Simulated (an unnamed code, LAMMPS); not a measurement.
# A ladder of settings on amorphous carbon (174 atoms), part 2 of 4

Aim: see how far forces, energy and pressure of amorphous carbon (174 atoms) move when the settings change, and what each change costs. A setting counts as converged where the r.m.s. difference of forces stays under 1 % of the r.m.s. force.

unnamed code; Kohn-Sham DFT, PBE, PAW (set soft_2), plane waves.

The cell: 174 C. The quench rate of 120 K/ps is orders of magnitude faster than experiment. The network of bonds at the start is that of the classical potential that made the cell. The Brillouin zone is sampled at Γ only, in a cell whose shortest periodic width is 12 Å.

So far. Step 4 (Functional LDA): Forces differ from the reference by 71 meV/Å r.m.s., 5.0 % of their size; the pressure by -8.5 GPa. Step 5 (Dispersion D3(BJ)): Forces differ from the reference by 37 meV/Å r.m.s., 2.6 % of their size; the pressure by -2.0 GPa.

## 6. Support functions low

With localised support functions most steps grow linearly with size, though the diagonalisation grows faster unless the density matrix is cut; this run measures error and cost at this size.

This step: Kohn-Sham DFT, PBE, PAW (set soft_2), localised support functions (low) (unnamed code).

input.yaml reads:

```yaml
crystal:
  lattice:
    - [11.5149, 0.0, 0.0]
    - [0.0, 11.5149, 0.0]
    - [0.0, 0.0, 11.5149]
  atoms:
    [... the 174 atom lines of step 3 ...]
kpoints:
  mp_grid: { grid: [1, 1, 1] }
hamiltonian:
  xc: pbe
scf:
  occupations: { method: fermi_dirac, width: 0.025 }
  eigensolver: { kind: { support_functions: { accuracy: low } } }
  max_iter: 150
output:
  forces: true
  stress: true
  populations: true
  dos:
    method: { smearing: { sigma: 0.08 } }
    de: 0.1
    projected: { site_lists: { C: [C] } }
  eigenvalues: true
```

Command:

```sh
dft run input.yaml --threads 4 --pin off --max-ram 8192MiB --backend cpu --events-out ev --progress --plain --runs-dir out
```

The log of the run:

```text
Warning: scf.eigensolver.kind.support_functions: disabling space-group detection — the functions' gradient is summed over unrotated k-points, so no spatial operation reduces the k-mesh or symmetrises the density; time reversal is kept, so that k and −k are solved as one point where they differ and the mesh holds both, and exact exchange and, on two spinor components, a DFT+U term hold to it where the run has them: [...]
settings of this run that can trade accuracy for cost: scf.eigensolver.kind.support_functions; scf.eigensolver.kind.support_functions.accuracy: low [...]
[...]
Crystal: 174 atoms, lattice volume = 1526.794 Å³
Basis set: ecut = 420 eV, 29855 PW (Γ), exchange–correlation on 160×160×160 points (8 copies of the dense FFT grid, shifted against one another)
Bands: 418, of which v1, the nominal top of the filled ones, is band 348 counted from 1 (347 counted from 0)
Symmetry: 1 space group operations
k-points: 1
[...]
SCF iter   1: F=—  HF=-43470.912841 eV  |F-HF|=—  |Δ(HF+E_count)|=         —  Δρ=9.21e-2  dr2=1.35e2  ethr=1.00e-1
[...]
SCF iter  15: F=—  HF=-43476.436720 eV  |F-HF|=—  |Δ(HF+E_count)|=   1.20e-3  Δρ=3.65e-5  dr2=5.16e-5  ethr=2.00e-8  κ⁻¹=1.3e-3(r=7)
SCF iter  16: F=-43476.437738 eV  HF=-43476.437754 eV  |F-HF|=1.60e-5  |Δ(HF+E_count)|=   1.03e-3  Δρ=2.57e-5  dr2=2.87e-5  ethr=7.41e-9
SCF 1 converged in 16 iterations: F = -43476.458453 eV  dr2 = 2.87e-5
[...]
output.dos: on the support functions the solved levels are converged up to 2.101 eV from the Fermi level, so that the curves end at 1.616 eV, below the run's highest bands: a larger scf.n_extra_bands or scf.max_iter (beside forces or a stress its default or more) can extend them
SCF converged after 16 iterations
Stability not checked: this state was not tested for a lower state beside it, because the mixer in use, unlike msr1, does not test its closes by its own steps (another_mixer; see scf.mixing.algorithm and scf.lower_state_search)
Free energy (F): -43476.458453 eV
[...]
Internal energy: -43476.319801 eV  (E = F + TS)
E sigma→0 (E₀):  -43476.389127 eV
Entropy (-TS):   -0.138651 eV (-0.797 meV/atom)
Fermi energy:    7.038398 eV
[...]
Σ components = -43476.458453   (vs F -43476.458453, Δ=0.00e0)
--- Forces (eV/Å), atoms counted from 1 ---
  atom   1  C      1.24311630     0.72377093     1.57459948
  atom   2  C      1.35457690    -1.33468809    -1.43230522
  atom   3  C      0.92350562    -0.04819185     0.12092562
  atom   4  C     -2.34071406     0.87573892    -1.87583775
[...]
atom 174  C      1.15340973    -1.16120570    -0.31817291
  max |Σ_I F_I| component: 5.45e-3 eV/Å
--- Stress (GPa, compression-positive) ---
      -23.140053      -0.452862      -1.005036
       -0.452859     -18.688689       2.542068
       -1.005032       2.542073     -21.543422
  P = ⅓ Tr σ = -21.1241 GPa (-211.241 kbar)
--- Band table (eV) ---
[...]
--- Löwdin populations: 174 sites ---
  site symbol       q [e]
     0      C      3.9306
     1      C      3.9096
     2      C      3.9926
[...]
173      C      3.9860
  spilling = 0.007683 (of n_electrons = 696.000000)
[...]
```

Run time: 2.8 min. Hardware: 4 threads of Arm Neoverse V1, shared host; peak memory 3 GiB.

The program notes that the band table was not solved further than the SCF left it and it switched symmetry off.

Keys that differ from the reference: support_functions.accuracy = "low" and scf.max_iter = 150.

Forces differ from the reference by 1.0 meV/Å r.m.s., 0.071 % of their size, well within a tolerance of 1 %; the energy by -3.5 meV/atom. It took 2.8 min and 16 cycles; the reference's time can't be set against it, since the two runs asked for unlike analyses.

## 7. Functional RPBE

This functional strengthens the gradient correction of exchange, which tends to weaken binding against PBE.

This step: Kohn-Sham DFT, RPBE, PAW (set soft_2), plane waves (unnamed code).

input.yaml: that of step 6 with these lines changed.

```diff
@@ -10,7 +10,5 @@
 hamiltonian:
-  xc: pbe
+  xc: rpbe
 scf:
   occupations: { method: fermi_dirac, width: 0.025 }
-  eigensolver: { kind: { support_functions: { accuracy: low } } }
-  max_iter: 150
 output:
```

The log of the run:

```text
[...]
Crystal: 174 atoms, lattice volume = 1526.794 Å³
Basis set: ecut = 420 eV, 29855 PW (Γ), exchange–correlation on 160×160×160 points (8 copies of the dense FFT grid, shifted against one another)
Bands: 522, of which v1, the nominal top of the filled ones, is band 348 counted from 1 (347 counted from 0)
Symmetry: 1 space group operations
[...]
k-points: 1
[...]
SCF iter   1: F=—  HF=-43702.217647 eV  |F-HF|=—  |Δ(HF+E_count)|=         —  Δρ=1.63e-2  dr2=8.52e0  ethr=1.77e-3  ⟨swp⟩=6.0  Hψ=2312  notcnv=0  defer=93
[...]
SCF iter  13: F=—  HF=-43701.391915 eV  |F-HF|=—  |Δ(HF+E_count)|=   1.24e-8  Δρ=2.27e-6  dr2=1.23e-7  ethr=5.45e-11  ⟨swp⟩=2.0  Hψ=414  notcnv=0  defer=152
SCF iter  14: F=-43701.391915 eV  HF=-43701.391915 eV  |F-HF|=3.45e-8  |Δ(HF+E_count)|=   7.16e-9  Δρ=1.29e-6  dr2=4.38e-8  ethr=1.44e-11  ⟨swp⟩=19.0  Hψ=3012  notcnv=0
SCF 1 converged in 14 iterations: F = -43701.391915 eV  dr2 = 4.38e-8
[...]
SCF converged after 14 iterations
Free energy (F): -43701.391915 eV
[...]
Internal energy: -43701.253569 eV  (E = F + TS)
E sigma→0 (E₀):  -43701.322742 eV
Entropy (-TS):   -0.138346 eV (-0.795 meV/atom)
Fermi energy:    7.170785 eV
[...]
Σ components = -43701.391915   (vs F -43701.391915, Δ=0.00e0)
--- Forces (eV/Å), atoms counted from 1 ---
  atom   1  C      1.24271926     0.71123953     1.59647546
  atom   2  C      1.38029792    -1.36444763    -1.42066425
  atom   3  C      0.93752051    -0.07512859     0.11518902
  atom   4  C     -2.38696134     0.82616488    -1.81356623
[...]
atom 174  C      1.17266925    -1.11661390    -0.30970118
  max |Σ_I F_I| component: 5.00e-5 eV/Å
--- Stress (GPa, compression-positive) ---
      -19.224789      -0.448916      -1.017513
       -0.448916     -14.844479       2.592887
       -1.017512       2.592887     -17.601317
  P = ⅓ Tr σ = -17.2235 GPa (-172.235 kbar)
--- Band table (eV) ---
[...]
--- Löwdin populations: 174 sites ---
  site symbol       q [e]
     0      C      3.9289
     1      C      3.9082
     2      C      3.9925
[...]
173      C      3.9857
  spilling = 0.007805 (of n_electrons = 696.000000)
```

It took 48 s on 4 threads; peak memory 2.2 GiB.

Forces differ from the reference by 31 meV/Å r.m.s., 2.2 % of their size; the pressure by +3.9 GPa.

## 8. Own harder PAW set (820 eV)

The potentials are swapped, which tests an error that a higher cutoff doesn't remove. Both sets freeze the same number of core electrons. Besides, the cutoff goes from 420 to 820 eV.

This step: Kohn-Sham DFT, PBE, PAW (dft set), plane waves (unnamed code).

input.yaml: that of step 7 with these lines changed.

```diff
@@ -10,3 +10,4 @@
 hamiltonian:
-  xc: rpbe
+  xc: pbe
+  pseudopotentials: { kind: paw, source: dft }
 scf:
@@ -18,3 +19,3 @@
   dos:
-    method: { smearing: { sigma: 0.08 } }
+    method: { smearing: { sigma: 0.15 } }
     de: 0.1
```

The log of the run:

```text
[...]
Crystal: 174 atoms, lattice volume = 1526.794 Å³
Basis set: ecut = 820 eV, 81217 PW (Γ), exchange–correlation on 216×216×216 points (8 copies of the dense FFT grid, shifted against one another)
Bands: 522, of which v1, the nominal top of the filled ones, is band 348 counted from 1 (347 counted from 0)
Symmetry: 1 space group operations
[...]
k-points: 1
[...]
SCF iter   1: F=—  HF=-43533.706006 eV  |F-HF|=—  |Δ(HF+E_count)|=         —  Δρ=1.06e-1  dr2=1.61e2  ethr=3.10e-3  ⟨swp⟩=6.0  Hψ=2533  notcnv=0  defer=131
[...]
SCF iter  15: F=—  HF=-43476.143726 eV  |F-HF|=—  |Δ(HF+E_count)|=   6.43e-8  Δρ=1.69e-6  dr2=1.11e-7  ethr=7.11e-11  ⟨swp⟩=2.0  Hψ=450  notcnv=0  defer=152
SCF iter  16: F=-43476.143726 eV  HF=-43476.143726 eV  |F-HF|=1.96e-8  |Δ(HF+E_count)|=   2.56e-8  Δρ=9.88e-7  dr2=4.56e-8  ethr=1.44e-11  ⟨swp⟩=30.0  Hψ=4012  notcnv=0
SCF 1 converged in 16 iterations: F = -43476.143726 eV  dr2 = 4.56e-8
[...]
SCF converged after 16 iterations
Free energy (F): -43476.143726 eV
[...]
Internal energy: -43476.005022 eV  (E = F + TS)
E sigma→0 (E₀):  -43476.074374 eV
Entropy (-TS):   -0.138704 eV (-0.797 meV/atom)
Fermi energy:    7.068972 eV
[...]
Σ components = -43476.143726   (vs F -43476.143726, Δ=0.00e0)
--- Forces (eV/Å), atoms counted from 1 ---
  atom   1  C      1.24269006     0.72418769     1.57271107
  atom   2  C      1.35654986    -1.33492247    -1.43850055
  atom   3  C      0.92478551    -0.04745306     0.12074383
  atom   4  C     -2.33915261     0.87488172    -1.87475986
[...]
atom 174  C      1.15315605    -1.16124472    -0.31887898
  max |Σ_I F_I| component: 4.62e-5 eV/Å
--- Stress (GPa, compression-positive) ---
      -23.165085      -0.452433      -1.005611
       -0.452433     -18.710835       2.543660
       -1.005611       2.543660     -21.570135
  P = ⅓ Tr σ = -21.1487 GPa (-211.487 kbar)
--- Band table (eV) ---
[...]
--- Löwdin populations: 174 sites ---
  site symbol       q [e]
     0      C      3.9307
     1      C      3.9104
     2      C      3.9929
[...]
173      C      3.9864
  spilling = 0.007576 (of n_electrons = 696.000000)
```

Elapsed: 2 min, on 4 threads; peak memory 5.1 GiB; 7.8 min of CPU time.

Keys that differ from the reference: hamiltonian.pseudopotentials.kind = "paw" and hamiltonian.pseudopotentials.source = "dft".

Forces differ from the reference by 1.7 meV/Å r.m.s., 0.12 % of their size; the pressure by -0.034 GPa. It took 2 min and 16 cycles; the reference's time can't be set against it, since the two runs asked for unlike analyses.

## 9. Cutoff 600 eV

A higher cutoff tests whether the basis of the reference is converged. It goes from 420 to 600 eV.

This step: Kohn-Sham DFT, PBE, PAW (set soft_2), plane waves (unnamed code).

input.yaml, the sections that differ from step 8:

```yaml
hamiltonian:
  xc: pbe
output:
  forces: true
  stress: true
  populations: true
  dos:
    method: { smearing: { sigma: 0.08 } }
    de: 0.1
    projected: { site_lists: { C: [C] } }
  eigenvalues: true
basis:
  ecutwfc: "600 eV"
# crystal, kpoints, scf: as in step 8
```

The log of the run:

```text
[...]
Crystal: 174 atoms, lattice volume = 1526.794 Å³
Basis set: ecut = 600 eV, 50733 PW (Γ), exchange–correlation on 192×192×192 points (8 copies of the dense FFT grid, shifted against one another)
Bands: 522, of which v1, the nominal top of the filled ones, is band 348 counted from 1 (347 counted from 0)
Symmetry: 1 space group operations
[...]
k-points: 1
[...]
SCF iter   1: F=—  HF=-43477.318446 eV  |F-HF|=—  |Δ(HF+E_count)|=         —  Δρ=1.60e-2  dr2=8.42e0  ethr=1.77e-3  ⟨swp⟩=6.0  Hψ=2304  notcnv=0  defer=93
[...]
SCF iter  13: F=—  HF=-43476.385722 eV  |F-HF|=—  |Δ(HF+E_count)|=   3.60e-8  Δρ=2.45e-6  dr2=1.43e-7  ethr=7.04e-11  ⟨swp⟩=2.0  Hψ=413  notcnv=0  defer=152
SCF iter  14: F=-43476.385722 eV  HF=-43476.385722 eV  |F-HF|=3.52e-8  |Δ(HF+E_count)|=   1.18e-8  Δρ=1.30e-6  dr2=4.31e-8  ethr=1.44e-11  ⟨swp⟩=20.0  Hψ=3025  notcnv=0
SCF 1 converged in 14 iterations: F = -43476.385722 eV  dr2 = 4.31e-8
[...]
SCF converged after 14 iterations
Free energy (F): -43476.385722 eV
[...]
Internal energy: -43476.246894 eV  (E = F + TS)
E sigma→0 (E₀):  -43476.316308 eV
Entropy (-TS):   -0.138828 eV (-0.798 meV/atom)
Fermi energy:    7.038661 eV
[...]
Σ components = -43476.385722   (vs F -43476.385722, Δ=0.00e0)
--- Forces (eV/Å), atoms counted from 1 ---
  atom   1  C      1.24271750     0.72382650     1.57589185
  atom   2  C      1.35460681    -1.33558244    -1.43201252
  atom   3  C      0.92366904    -0.04841519     0.12089053
  atom   4  C     -2.34061220     0.87496822    -1.87524740
[...]
atom 174  C      1.15440414    -1.16052880    -0.31851771
  max |Σ_I F_I| component: 3.30e-5 eV/Å
--- Stress (GPa, compression-positive) ---
      -23.134165      -0.452542      -1.004538
       -0.452542     -18.683152       2.543011
       -1.004538       2.543011     -21.538056
  P = ⅓ Tr σ = -21.1185 GPa (-211.185 kbar)
--- Band table (eV) ---
[...]
--- Löwdin populations: 174 sites ---
  site symbol       q [e]
     0      C      3.9303
     1      C      3.9096
     2      C      3.9926
[...]
173      C      3.9859
  spilling = 0.007682 (of n_electrons = 696.000000)
```

It took 81 s on 4 threads; peak memory 3.5 GiB.

Forces differ from the reference by 0.71 meV/Å r.m.s., 0.050 % of their size, well within a tolerance of 1 %; the energy by -3.1 meV/atom. It took 81 s and 14 cycles; the reference's time can't be set against it, since the two runs asked for unlike analyses.

## 10. Cutoff 350 eV

The basis is cut, and this run measures the price in accuracy. It goes from 420 to 350 eV.

input.yaml, the sections that differ from step 9:

```yaml
output:
  forces: true
  stress: true
  populations: intrinsic
  dos:
    method: { smearing: { sigma: 0.1 } }
    de: 0.1
    projected: { site_lists: { C: [C] } }
  eigenvalues: true
basis:
  ecutwfc: "350 eV"
# crystal, kpoints, hamiltonian, scf: as in step 9
```

The log of the run:

```text
Warning: basis.ecutwfc = 350 eV is below the records' recommended 420 eV, and the density's cutoff is lower with it unless basis.ecutrho_ratio is high enough to keep the records' density cutoff: compare with a run at a higher cutoff
[...]
Crystal: 174 atoms, lattice volume = 1526.794 Å³
Basis set: ecut = 350 eV, 22743 PW (Γ), exchange–correlation on 144×144×144 points (8 copies of the dense FFT grid, shifted against one another)
Bands: 522, of which v1, the nominal top of the filled ones, is band 348 counted from 1 (347 counted from 0)
Symmetry: 1 space group operations
[...]
k-points: 1
[...]
SCF iter   1: F=—  HF=-43472.037084 eV  |F-HF|=—  |Δ(HF+E_count)|=         —  Δρ=1.63e-2  dr2=8.41e0  ethr=1.77e-3  ⟨swp⟩=6.0  Hψ=2105  notcnv=0  defer=141
[...]
SCF iter  13: F=—  HF=-43471.173847 eV  |F-HF|=—  |Δ(HF+E_count)|=   2.64e-8  Δρ=2.53e-6  dr2=1.55e-7  ethr=7.38e-11  ⟨swp⟩=2.0  Hψ=417  notcnv=0  defer=152
SCF iter  14: F=-43471.173847 eV  HF=-43471.173847 eV  |F-HF|=3.80e-8  |Δ(HF+E_count)|=   1.05e-8  Δρ=1.35e-6  dr2=4.77e-8  ethr=1.44e-11  ⟨swp⟩=21.0  Hψ=3099  notcnv=0
SCF 1 converged in 14 iterations: F = -43471.173847 eV  dr2 = 4.77e-8
[...]
SCF converged after 14 iterations
Free energy (F): -43471.173847 eV
[...]
Internal energy: -43471.035013 eV  (E = F + TS)
E sigma→0 (E₀):  -43471.104430 eV
Entropy (-TS):   -0.138834 eV (-0.798 meV/atom)
Fermi energy:    7.044228 eV
[...]
Σ components = -43471.173847   (vs F -43471.173847, Δ=0.00e0)
--- Forces (eV/Å), atoms counted from 1 ---
  atom   1  C      1.23319422     0.71822760     1.56910705
  atom   2  C      1.35411803    -1.34979213    -1.43283205
  atom   3  C      0.92857471    -0.04319290     0.12152609
  atom   4  C     -2.33905431     0.88048192    -1.87901807
[...]
atom 174  C      1.16320670    -1.15426202    -0.32755611
  max |Σ_I F_I| component: 2.92e-5 eV/Å
--- Stress (GPa, compression-positive) ---
      -23.289368      -0.442982      -1.019415
       -0.442982     -18.828845       2.546729
       -1.019415       2.546729     -21.695595
  P = ⅓ Tr σ = -21.2713 GPa (-212.713 kbar)
--- Band table (eV) ---
[...]
--- intrinsic populations: 174 sites ---
  site symbol       q [e]
     0      C      3.9617
     1      C      3.9398
     2      C      4.0194
[...]
173      C      4.0180
  spilling = -0.000000 (of n_electrons = 696.000000)
```

It took 42 s on 4 threads; peak memory 1.8 GiB.

The program notes that the cutoff lies under the one recommended for these potentials.

Forces differ from the reference by 9.7 meV/Å r.m.s., 0.68 % of their size, within a tolerance of 1 %; the energy by +27 meV/atom and the pressure by -0.16 GPa.

(Part 2 of 4 ends here.)

[Logs are printed without paths, hosts, clocks, repeated set-up lines and the standing remarks that a program may print on its own settings, such as how far it seeks lower states.]

[Hosts, paths, dates, database ids (printed as entryN), source tags and the programs' standing remarks are cut or masked in the printed files.]
